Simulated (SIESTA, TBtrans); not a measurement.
# 6 layers of LiF(001) between Fe(100) leads (relaxed at zero bias, lead layers held): electron transport, part 2 of 5

Aim: how much does the transmission of 6 layers of LiF(001) between Fe(100) leads (relaxed at zero bias, lead layers held) hang on the level of theory, and what does each level cost? The current runs along the third cell vector; the first and last atoms are layers of the leads.

SIESTA 5.4.2 and TBtrans 5.4.2; PBE, numerical atomic orbitals (DZP), PseudoDojo norm-conserving files converted to PSML; other levels are named step by step (the session's first sound run).

So far. Step 2 (Relaxing the channel): The path lists 5 of the run's 6 geometries; the energy of the last one is missing from the table. From the first geometry to the last the energy changes by -0.0738 eV.

## 3. The electrode

This step: PBE, numerical atomic orbitals (DZP), PseudoDojo norm-conserving files converted to PSML; periodic bulk run (SIESTA 5.4.2).

System of this step: principal layer of the lead. The cell holds 6 atoms: 6 Fe. Its edges and angles: a = 2.830 Å, b = 2.830 Å, c = 8.490 Å, α = 90.0°, β = 90.0°, γ = 90.0°. The structure's axis is c.

The half-infinite leads enter through self-energies, which come from the Hamiltonian of one bulk principal layer. This run also gives the lead's Fermi level, to which the junction is matched.

ELEC.fdf reads:

```
SystemLabel ELEC
NumberOfAtoms 6
NumberOfSpecies 3
%block ChemicalSpeciesLabel
  1 26 Fe
  2 9 F
  3 3 Li
%endblock ChemicalSpeciesLabel
LatticeConstant 1.0 Ang
%block LatticeVectors
  2.830000 0.000000 0.000000
  0.000000 2.830000 0.000000
  0.000000 0.000000 8.490000
%endblock LatticeVectors
AtomicCoordinatesFormat Ang
%block AtomicCoordinatesAndAtomicSpecies
  0.000000 0.000000 0.707500 1
  1.415000 1.415000 2.122500 1
  0.000000 0.000000 3.537500 1
  1.415000 1.415000 4.952500 1
  0.000000 0.000000 6.367500 1
  1.415000 1.415000 7.782500 1
%endblock AtomicCoordinatesAndAtomicSpecies
%block DM.InitSpin
  1 2.50
  2 2.50
  3 2.50
  4 2.50
  5 2.50
  6 2.50
%endblock DM.InitSpin
XC.Functional GGA
XC.Authors PBE
PAO.BasisSize DZP
PAO.EnergyShift 0.01 Ry
PAO.SplitNorm 0.15
Mesh.Cutoff 300 Ry
ElectronicTemperature 300 K
Spin polarized
MaxSCFIterations 200
SCF.MustConverge true
SCF.DM.Tolerance 0.0001
SCF.H.Tolerance 0.001 eV
SCF.Mixer.Method Pulay
SCF.Mixer.Weight 0.05
SCF.Mixer.History 10
WriteMullikenPop 1
PAO.Polarization.NonPerturbative true
%block kgrid.MonkhorstPack
  10 0 0 0.0
  0 10 0 0.0
  0 0 12 0.0
%endblock kgrid.MonkhorstPack
Diag.ParallelOverK true
TS.HS.Save true
TS.DE.Save true
```

The run is started by

```bash
$ OMP_NUM_THREADS=1 mpirun -n 4 siesta ELEC.fdf > periodic.lead.out
```

What it wrote:

```text
[set-up: chosen lines alone; mixer, timer, moment and ruler lines and repeats of a warning are left out throughout]
                           *  WELCOME TO SIESTA  *
reinit: Reading from file ELEC.fdf
reinit: System Label: ELEC
Semicore shell(s) with  8 electrons included in the valence for Fe
Semicore shell(s) with  2 electrons included in the valence for Li
%block PAO.Basis                 # Define Basis set
# WARNING: This information might be incomplete!
Fe                    5                    # Species label, number of l-shells
 n=3   0   1                         # n, l, Nzeta
   2.379
   1.000
 n=4   0   2                         # n, l, Nzeta
   6.575      4.796
   1.000      1.000
 n=3   1   1                         # n, l, Nzeta
   2.635
   1.000
 n=4   1   1                         # n, l, Nzeta
   6.575
   1.000
 n=3   2   2                         # n, l, Nzeta
   4.098      2.575
   1.000      1.000
F                     3                    # Species label, number of l-shells
 n=2   0   2                         # n, l, Nzeta
   3.215      2.050
   1.000      1.000
 n=2   1   2                         # n, l, Nzeta
   3.929      2.489
   1.000      1.000
 n=3   2   1                         # n, l, Nzeta
   3.929
   1.000
Li                    3                    # Species label, number of l-shells
 n=1   0   1                         # n, l, Nzeta
   2.447
   1.000
 n=2   0   2                         # n, l, Nzeta
   8.986      6.783
   1.000      1.000
 n=2   1   1                         # n, l, Nzeta
   8.986
   1.000
%endblock PAO.Basis
siesta: System type = bulk
initatomlists: Number of atoms, orbitals, and projectors:      6   114   108
redata: Spin configuration                          = collinear
redata: Mesh Cutoff                                 =   300.0000 Ry
redata: Max. number of SCF Iter                     =      200
Total number of electrons:    96.000000
siesta: k-grid: Number of k-points = 660
Attempting to read DM from file... Failed...
InitMesh: MESH = 30 x 30 x 90 = 81000
InitMesh: Mesh cutoff (required, used) =   300.000   310.579 Ry
[...]
iscf     Eharris(eV)        E_KS(eV)     FreeEng(eV)     dDmax    Ef(eV) dHmax(eV)
   scf:    1   -20381.368298   -20440.048893   -20440.059982  0.475369 -2.209516 11.373366
   scf:    2   -20449.030951   -20444.652220   -20444.663832  0.043651 -2.574338  9.788418
   scf:    3   -20460.742463   -20457.815958   -20457.829180  0.236741 -4.831752  0.725207
   scf:    4   -20457.658562   -20457.832666   -20457.846517  0.024425 -4.557237  0.845384
   scf:    5   -20458.079377   -20457.949096   -20457.963092  0.040020 -4.646375  0.310153
   scf:    6   -20457.978146   -20457.968395   -20457.982692  0.007377 -4.706254  0.057477
   scf:    7   -20457.971244   -20457.969821   -20457.984120  0.006964 -4.715805  0.030368
   scf:    8   -20457.968798   -20457.969661   -20457.984009  0.001794 -4.732223  0.047892
   scf:    9   -20457.970149   -20457.970004   -20457.984333  0.000801 -4.723089  0.004261
   scf:   10   -20457.970005   -20457.970004   -20457.984333  0.000055 -4.722985  0.003938
   scf:   11   -20457.969986   -20457.969996   -20457.984327  0.000164 -4.723678  0.007898
   scf:   12   -20457.970039   -20457.970021   -20457.984336  0.000212 -4.721644  0.001586
   scf:   13   -20457.970009   -20457.970016   -20457.984332  0.000209 -4.723428  0.004459
   scf:   14   -20457.970027   -20457.970022   -20457.984336  0.000182 -4.722310  0.000345
   scf:   15   -20457.970022   -20457.970022   -20457.984336  0.000004 -4.722329  0.000366
SCF Convergence by DM+H criterion
max |DM_out - DM_in|         :     0.0000037470
max |H_out - H_in|      (eV) :     0.0003657904
SCF cycle converged after 15 iterations
[...]
siesta: E_KS(eV) =           -20457.9700
[...]
Max    0.000000    constrained
[...]
siesta: Final energy (eV):
siesta:  Band Struct. =   -3498.850355
siesta:       Kinetic =    9405.909845
siesta:       Hartree =    4999.232672
siesta:         Edftu =       0.000000
siesta:       Eso     =       0.000000
siesta:    Ext. field =       0.000000
siesta:         Exch. =   -2746.903527
siesta:         Corr. =    -157.600973
siesta:     Bulk bias =       0.000000
siesta:   Exch.-corr. =   -2904.504501
siesta:  Ion-electron =  -19987.066088
siesta:       Ion-ion =  -11971.541950
siesta:       Ekinion =       0.000000
siesta: D3 dispersion =       0.000000
siesta:         Total =  -20457.970022
siesta:         Fermi =      -4.722329
[...]
WARNING: BASIS_ENTHALPY and BASIS_HARRIS_ENTHALPY files are deprecated. They will be removed in future releases.
[...]
Mulliken Atomic Populations:
Atom #   charge [q] valence [e]      Sz [e]  Species
     1     0.000000   16.000000    2.231032  Fe
     2    -0.000000   16.000000    2.231032  Fe
     3     0.000000   16.000000    2.231032  Fe
     4    -0.000000   16.000000    2.231032  Fe
     5     0.000000   16.000000    2.231032  Fe
     6    -0.000000   16.000000    2.231032  Fe
-------------------------------------------
 Total     0.000000               13.386195
[...]
Job completed
Job completed
```

Elapsed: 57 s, on 4 MPI ranks of Arm Neoverse V2, shared host; peak memory 0.77 GiB.

This step gave:

```yaml
free_energy: -20457.9843 eV
fermi_energy: -4.722 eV
orbitals: 114
largest_coupling_past_the_next_principal_layer: 0 eV
```

Mulliken moment by atom:

| atom | Mulliken moment (μB) |
| --- | --- |
| Fe1 | 2.23 |
| Fe2 | 2.23 |
| Fe3 | 2.23 |
| Fe4 | 2.23 |
| Fe5 | 2.23 |
| Fe6 | 2.23 |

SIESTA lists orbital radii in bohr. The longest on the lead's atoms, 6.58 bohr, is 3.48 Å, so two such orbitals overlap up to 6.96 Å; the nearest atoms of layers two apart are 10.11 Å apart. The projectors of the pseudopotentials let the Hamiltonian reach a little farther than the overlap.

A principal layer may touch only the next one. The stored Hamiltonian has no element past the next layer.

[end of part 2 of 5]

[Logs are printed without paths, hosts, clocks, repeated set-up lines and the standing remarks that a program may print on its own settings, such as how far it seeks lower states.]

[Hosts, paths, dates, database ids (printed as entryN), source tags and the programs' standing remarks are cut or masked in the printed files.]

[The hand estimate by Mott's formula is printed only where it lies within 25 % of the full integral.]
